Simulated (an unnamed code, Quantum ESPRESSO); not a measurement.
# Mode couplings of Tc (P6_3/mmc) in a second program, part 3 of 4

Each step names its level of theory.

So far, highest frequency, solved or plainly interpolated (cm⁻¹): step 4 (phonons and couplings with ph.x: Fermi–Dirac smearing of …) 221. The relaxed cell has a = 2.751, c = 4.403 Å (conventional setting).

### Step 5. Ground state with pw.x

ph.x needs a tightly converged ground state on the same k mesh; the cell is that of the step before.

This step: DFT PBE, scalar-relativistic, plane waves, PseudoDojo norm-conserving pseudopotentials (Quantum ESPRESSO 7.5).

pw.in reads:

```
&control
   calculation = 'scf'
   prefix = 'x'
   outdir = './tmp'
   pseudo_dir = './pseudo'
   tprnfor = .true.
   tstress = .true.
/
&system
   ibrav = 4
   celldm(1) = 5.19895458
   celldm(3) = 1.60050761
   nat = 2
   ntyp = 1
   ecutwfc = 84.0
   ecutrho = 336.0
   occupations = 'smearing'
   smearing = 'fd'
   degauss = 0.00734986
   nbnd = 25
/
&electrons
   conv_thr = 1.0d-11
   mixing_beta = 0.5
/
ATOMIC_SPECIES
 Tc     97.9072  Tc.upf
ATOMIC_POSITIONS crystal
 Tc     0.333333333   0.666666667   0.250000000
 Tc     0.666666667   0.333333333   0.750000000
K_POINTS automatic
 10 10 5 0 0 0
```

On the command line:

```console
$ OMP_NUM_THREADS=1 mpirun -n 4 pw.x -nk 4 -in pw.in > pw.x.log
```

Log:

```text
[banner, memory and clock lines left out]
Program PWSCF v.7.5

     G-vector sticks info

     bravais-lattice index     =            4
     lattice parameter (alat)  =       5.1990  a.u.
     unit-cell volume          =     194.7764 (a.u.)^3
     number of atoms/cell      =            2
     number of atomic types    =            1
     number of electrons       =        30.00
     number of Kohn-Sham states=           25
     kinetic-energy cutoff     =      84.0000  Ry
     charge density cutoff     =     336.0000  Ry
     scf convergence threshold =      1.0E-11
     mixing beta               =       0.5000
     number of iterations used =            8  plain     mixing
     Exchange-correlation= PBE
                           (   1   4   3   4   0   0   0)

     celldm(1)=   5.198955  celldm(2)=   0.000000  celldm(3)=   1.600508
     celldm(4)=   0.000000  celldm(5)=   0.000000  celldm(6)=   0.000000

     crystal axes: (cart. coord. in units of alat)
               a(1) = (   1.000000   0.000000   0.000000 )
               a(2) = (  -0.500000   0.866025   0.000000 )
               a(3) = (   0.000000   0.000000   1.600508 )

     reciprocal axes: (cart. coord. in units 2 pi/alat)
               b(1) = (  1.000000  0.577350 -0.000000 )
               b(2) = (  0.000000  1.154701  0.000000 )
               b(3) = (  0.000000 -0.000000  0.624802 )

     PseudoPot. # 1 for Tc read from file:
     ./pseudo/Tc.upf
     Pseudo is Norm-conserving + core correction, Zval = 15.0
     Using radial grid of 1492 points,  6 beta functions with:
                l(1) =   0
                l(2) =   0
                l(3) =   1
                l(4) =   1
                l(5) =   2
                l(6) =   2

     atomic species   valence    mass     pseudopotential
     Tc               15.00    97.90720     Tc( 1.00)

     24 Sym. Ops., with inversion, found (12 have fractional translation)

   Cartesian axes

     site n.     atom                  positions (alat units)
         1        Tc     tau(   1) = (  -0.0000000   0.5773503   0.4001269  )
         2        Tc     tau(   2) = (   0.5000000   0.2886751   1.2003807  )

     number of k points=    42  Fermi-Dirac smearing, width (Ry)=  0.0073
                       cart. coord. in units 2pi/alat
        k(    1) = (   0.0000000   0.0000000   0.0000000), wk =   0.0040000
        k(    2) = (   0.0000000   0.0000000   0.1249604), wk =   0.0080000
        k(    3) = (   0.0000000   0.0000000   0.2499207), wk =   0.0080000
        k(    4) = (   0.0000000   0.1154701   0.0000000), wk =   0.0240000
        k(    5) = (   0.0000000   0.1154701   0.1249604), wk =   0.0480000
        k(    6) = (   0.0000000   0.1154701   0.2499207), wk =   0.0480000
        k(    7) = (   0.0000000   0.2309401   0.0000000), wk =   0.0240000
        k(    8) = (   0.0000000   0.2309401   0.1249604), wk =   0.0480000
        k(    9) = (   0.0000000   0.2309401   0.2499207), wk =   0.0480000
        k(   10) = (   0.0000000   0.3464102   0.0000000), wk =   0.0240000
        k(   11) = (   0.0000000   0.3464102   0.1249604), wk =   0.0480000
        k(   12) = (   0.0000000   0.3464102   0.2499207), wk =   0.0480000
        k(   13) = (   0.0000000   0.4618802   0.0000000), wk =   0.0240000
        k(   14) = (   0.0000000   0.4618802   0.1249604), wk =   0.0480000
        k(   15) = (   0.0000000   0.4618802   0.2499207), wk =   0.0480000
        k(   16) = (   0.0000000  -0.5773503   0.0000000), wk =   0.0120000
[...]
k(   35) = (   0.2000000   0.4618802   0.1249604), wk =   0.0960000
        k(   36) = (   0.2000000   0.4618802   0.2499207), wk =   0.0960000
        k(   37) = (   0.2000000   0.5773503   0.0000000), wk =   0.0240000
        k(   38) = (   0.2000000   0.5773503   0.1249604), wk =   0.0480000
        k(   39) = (   0.2000000   0.5773503   0.2499207), wk =   0.0480000
        k(   40) = (   0.3000000   0.5196152   0.0000000), wk =   0.0240000
        k(   41) = (   0.3000000   0.5196152   0.1249604), wk =   0.0480000
        k(   42) = (   0.3000000   0.5196152   0.2499207), wk =   0.0480000

     Dense  grid:    20245 G-vectors     FFT dimensions: (  32,  32,  50)

     Initial potential from superposition of free atoms

     starting charge      29.9986, renormalised to      30.0000
     Starting wfcs are   20 randomized atomic wfcs +    5 random wfcs

     Self-consistent Calculation

     iteration #  1     ecut=    84.00 Ry     beta= 0.50
     Davidson diagonalization with overlap
     ethr =  1.00E-02,  avg # of iterations =  4.5

     Threshold (ethr) on eigenvalues was too large:
     Diagonalizing with lowered threshold

     Davidson diagonalization with overlap
     ethr =  1.91E-04,  avg # of iterations =  2.6

     total energy              =    -339.37721173 Ry
     estimated scf accuracy    <       0.06021613 Ry

     iteration #  2     ecut=    84.00 Ry     beta= 0.50
     Davidson diagonalization with overlap
     ethr =  2.01E-04,  avg # of iterations =  2.2

     total energy              =    -339.38975525 Ry
     estimated scf accuracy    <       0.00088955 Ry

     iteration #  3     ecut=    84.00 Ry     beta= 0.50
     Davidson diagonalization with overlap
     ethr =  2.97E-06,  avg # of iterations =  5.0

     total energy              =    -339.38983727 Ry
     estimated scf accuracy    <       0.00018675 Ry

     iteration #  4     ecut=    84.00 Ry     beta= 0.50
     Davidson diagonalization with overlap
     ethr =  6.22E-07,  avg # of iterations =  1.0

     total energy              =    -339.38984533 Ry
     estimated scf accuracy    <       0.00000529 Ry

     iteration #  5     ecut=    84.00 Ry     beta= 0.50
     Davidson diagonalization with overlap
     ethr =  1.76E-08,  avg # of iterations =  2.0

     total energy              =    -339.38984647 Ry
     estimated scf accuracy    <       0.00000053 Ry

     iteration #  6     ecut=    84.00 Ry     beta= 0.50
     Davidson diagonalization with overlap
     ethr =  1.78E-09,  avg # of iterations =  2.0

     total energy              =    -339.38984660 Ry
     estimated scf accuracy    <          8.9E-09 Ry

     iteration #  7     ecut=    84.00 Ry     beta= 0.50
     Davidson diagonalization with overlap
     ethr =  2.96E-11,  avg # of iterations =  2.0

     total energy              =    -339.38984660 Ry
     estimated scf accuracy    <          1.2E-09 Ry

     iteration #  8     ecut=    84.00 Ry     beta= 0.50
     Davidson diagonalization with overlap
     ethr =  4.02E-12,  avg # of iterations =  2.0

     total energy              =    -339.38984660 Ry
     estimated scf accuracy    <          5.2E-11 Ry

     iteration #  9     ecut=    84.00 Ry     beta= 0.50
     Davidson diagonalization with overlap
     ethr =  1.74E-13,  avg # of iterations =  2.0

     End of self-consistent calculation

          k = 0.0000 0.0000 0.0000 (  2539 PWs)   bands (ev):

   -44.4500 -44.2160 -17.0586 -15.9755 -15.9755 -15.7920 -15.7920 -15.7577
    15.0985  17.0013  20.8436  20.8436  20.9267  21.5575  21.5575  22.2285
    22.2285  24.0387  24.8728  24.8728  33.3621  36.7496  38.9412  39.8712
    44.6508

          k = 0.0000 0.0000 0.1250 (  2508 PWs)   bands (ev):

   -44.4281 -44.2387 -16.9405 -15.9582 -15.9582 -15.8887 -15.8097 -15.8097
    15.5261  17.1238  20.6724  20.6724  20.7092  21.3158  21.3158  22.7578
    22.7578  22.8878  24.8754  24.8754  34.9498  36.1304  38.7910  40.4386
    42.7443

          k = 0.0000 0.0000 0.2499 (  2556 PWs)   bands (ev):

   -44.3702 -44.2979 -16.6257 -16.2244 -15.9126 -15.9126 -15.8559 -15.8559
    16.5592  17.2314  20.3875  20.6119  20.6119  20.8746  20.8746  21.0384
    23.7475  23.7475  24.5674  24.5674  36.0533  36.8621  38.6005  41.2805
    42.3486

          k = 0.0000 0.1155 0.0000 (  2555 PWs)   bands (ev):

   -44.4325 -44.2085 -17.0193 -16.0631 -16.0041 -15.8820 -15.8043 -15.7747
    15.4641  17.2931  20.2661  21.1604  21.3167  21.4750  21.7026  21.8516
    21.9891  22.6969  25.0207  26.8280  33.3052  37.4437  39.3865  40.4507
    42.3457

          k = 0.0000 0.1155 0.1250 (  2538 PWs)   bands (ev):

   -44.4115 -44.2302 -16.9111 -16.0413 -15.9852 -15.9697 -15.8281 -15.8236
    15.8708  17.4359  20.2978  20.7723  20.8586  20.9240  21.5860  22.1397
    22.6216  22.7920  24.9703  26.0397  34.9192  36.8248  39.2682  40.7172
    41.7936

          k = 0.0000 0.1155 0.2499 (  2543 PWs)   bands (ev):

   -44.3561 -44.2868 -16.6236 -16.2607 -15.9800 -15.9356 -15.9036 -15.8739
[...]
41.8633

          k = 0.0000 0.2309 0.0000 (  2543 PWs)   bands (ev):

[...]
40.9861

          k = 0.0000 0.2309 0.1250 (  2545 PWs)   bands (ev):

[...]
41.2446

          k = 0.0000 0.2309 0.2499 (  2553 PWs)   bands (ev):

[...]
41.6577

          k = 0.0000 0.3464 0.0000 (  2555 PWs)   bands (ev):

[...]
41.7188

          k = 0.0000 0.3464 0.1250 (  2541 PWs)   bands (ev):

[...]
40.5889

          k = 0.0000 0.3464 0.2499 (  2537 PWs)   bands (ev):

[...]
41.1642

          k = 0.0000 0.4619 0.0000 (  2529 PWs)   bands (ev):

[...]
39.3329

          k = 0.0000 0.4619 0.1250 (  2532 PWs)   bands (ev):

[...]
39.3968

          k = 0.0000 0.4619 0.2499 (  2518 PWs)   bands (ev):

[...]
39.5519

          k = 0.0000-0.5774 0.0000 (  2522 PWs)   bands (ev):

[...]
37.5809

          k = 0.0000-0.5774 0.1250 (  2538 PWs)   bands (ev):

[...]
k = 0.0000-0.5774 0.2499 (  2532 PWs)   bands (ev):

[...]
k = 0.1000 0.1732 0.0000 (  2531 PWs)   bands (ev):

[...]
k = 0.2000 0.4619 0.1250 (  2519 PWs)   bands (ev):

[...]
38.8959

          k = 0.2000 0.4619 0.2499 (  2522 PWs)   bands (ev):

[...]
39.3008

          k = 0.2000 0.5774 0.0000 (  2508 PWs)   bands (ev):

[...]
38.1817

          k = 0.2000 0.5774 0.1250 (  2525 PWs)   bands (ev):

[...]
39.5475

          k = 0.2000 0.5774 0.2499 (  2540 PWs)   bands (ev):

[...]
40.1601

          k = 0.3000 0.5196 0.0000 (  2500 PWs)   bands (ev):

[...]
17.6967  18.8074  18.9750  19.5979  20.3259  20.7643  22.2274  24.2805
    25.0596  25.0892  29.1797  30.7465  31.2579  35.9268  37.2827  38.1005
    38.7128

          k = 0.3000 0.5196 0.1250 (  2522 PWs)   bands (ev):

   -44.1984 -44.1744 -16.7172 -16.6916 -16.5515 -16.3177 -16.1847 -16.0840
    17.9240  18.7318  19.0144  19.3237  20.5711  20.6919  22.1451  24.0947
    24.4506  25.2178  29.5976  30.9601  32.0845  34.7747  36.7354  37.0758
    38.9936

          k = 0.3000 0.5196 0.2499 (  2538 PWs)   bands (ev):

   -44.1909 -44.1817 -16.7989 -16.7854 -16.5244 -16.4124 -16.0253 -15.9874
    18.2798  18.4645  19.2178  19.3309  20.4527  20.7638  22.1125  22.6935
    24.8209  25.2144  30.3515  31.0779  33.7930  34.1897  35.3551  35.4108
    40.8779

     the Fermi energy is    22.4216 ev

!    total energy              =    -339.38984660 Ry
     estimated scf accuracy    <          1.3E-12 Ry
     smearing contrib. (-TS)   =      -0.00450644 Ry
     internal energy E=F+TS    =    -339.38534017 Ry

     The total energy is F=E-TS. E is the sum of the following terms:
     one-electron contribution =     -47.36895038 Ry
     hartree contribution      =      44.81957908 Ry
     xc contribution           =     -54.36654357 Ry
     ewald contribution        =    -282.46942530 Ry

     convergence has been achieved in   9 iterations

     Forces acting on atoms (cartesian axes, Ry/au):

     atom    1 type  1   force =    -0.00000000   -0.00000000    0.00000000
     atom    2 type  1   force =     0.00000000    0.00000000    0.00000000

     Total force =     0.000000     Total SCF correction =     0.000000

     Computing stress (Cartesian axis) and pressure

          total   stress  (Ry/bohr**3)                   (kbar)     P=        7.52
   0.00004116   0.00000000  -0.00000000            6.06        0.00       -0.00
   0.00000000   0.00004116  -0.00000000            0.00        6.06       -0.00
   0.00000000  -0.00000000   0.00007112            0.00       -0.00       10.46

     XML data file, charge density, pseudopotentials, collected wavefunctions
```

Numbers from this step:

```
pressure : 0.7527 GPa
```

With these potentials, mesh and smearing the cell is at 0.75 GPa.

[end of part 3 of 4]

[Logs are printed without paths, hosts, clocks, repeated set-up lines and the standing remarks that a program may print on its own settings, such as how far it seeks lower states.]

[Hosts, paths, dates, database ids (printed as entryN), source tags and the programs' standing remarks are cut or masked in the printed files.]
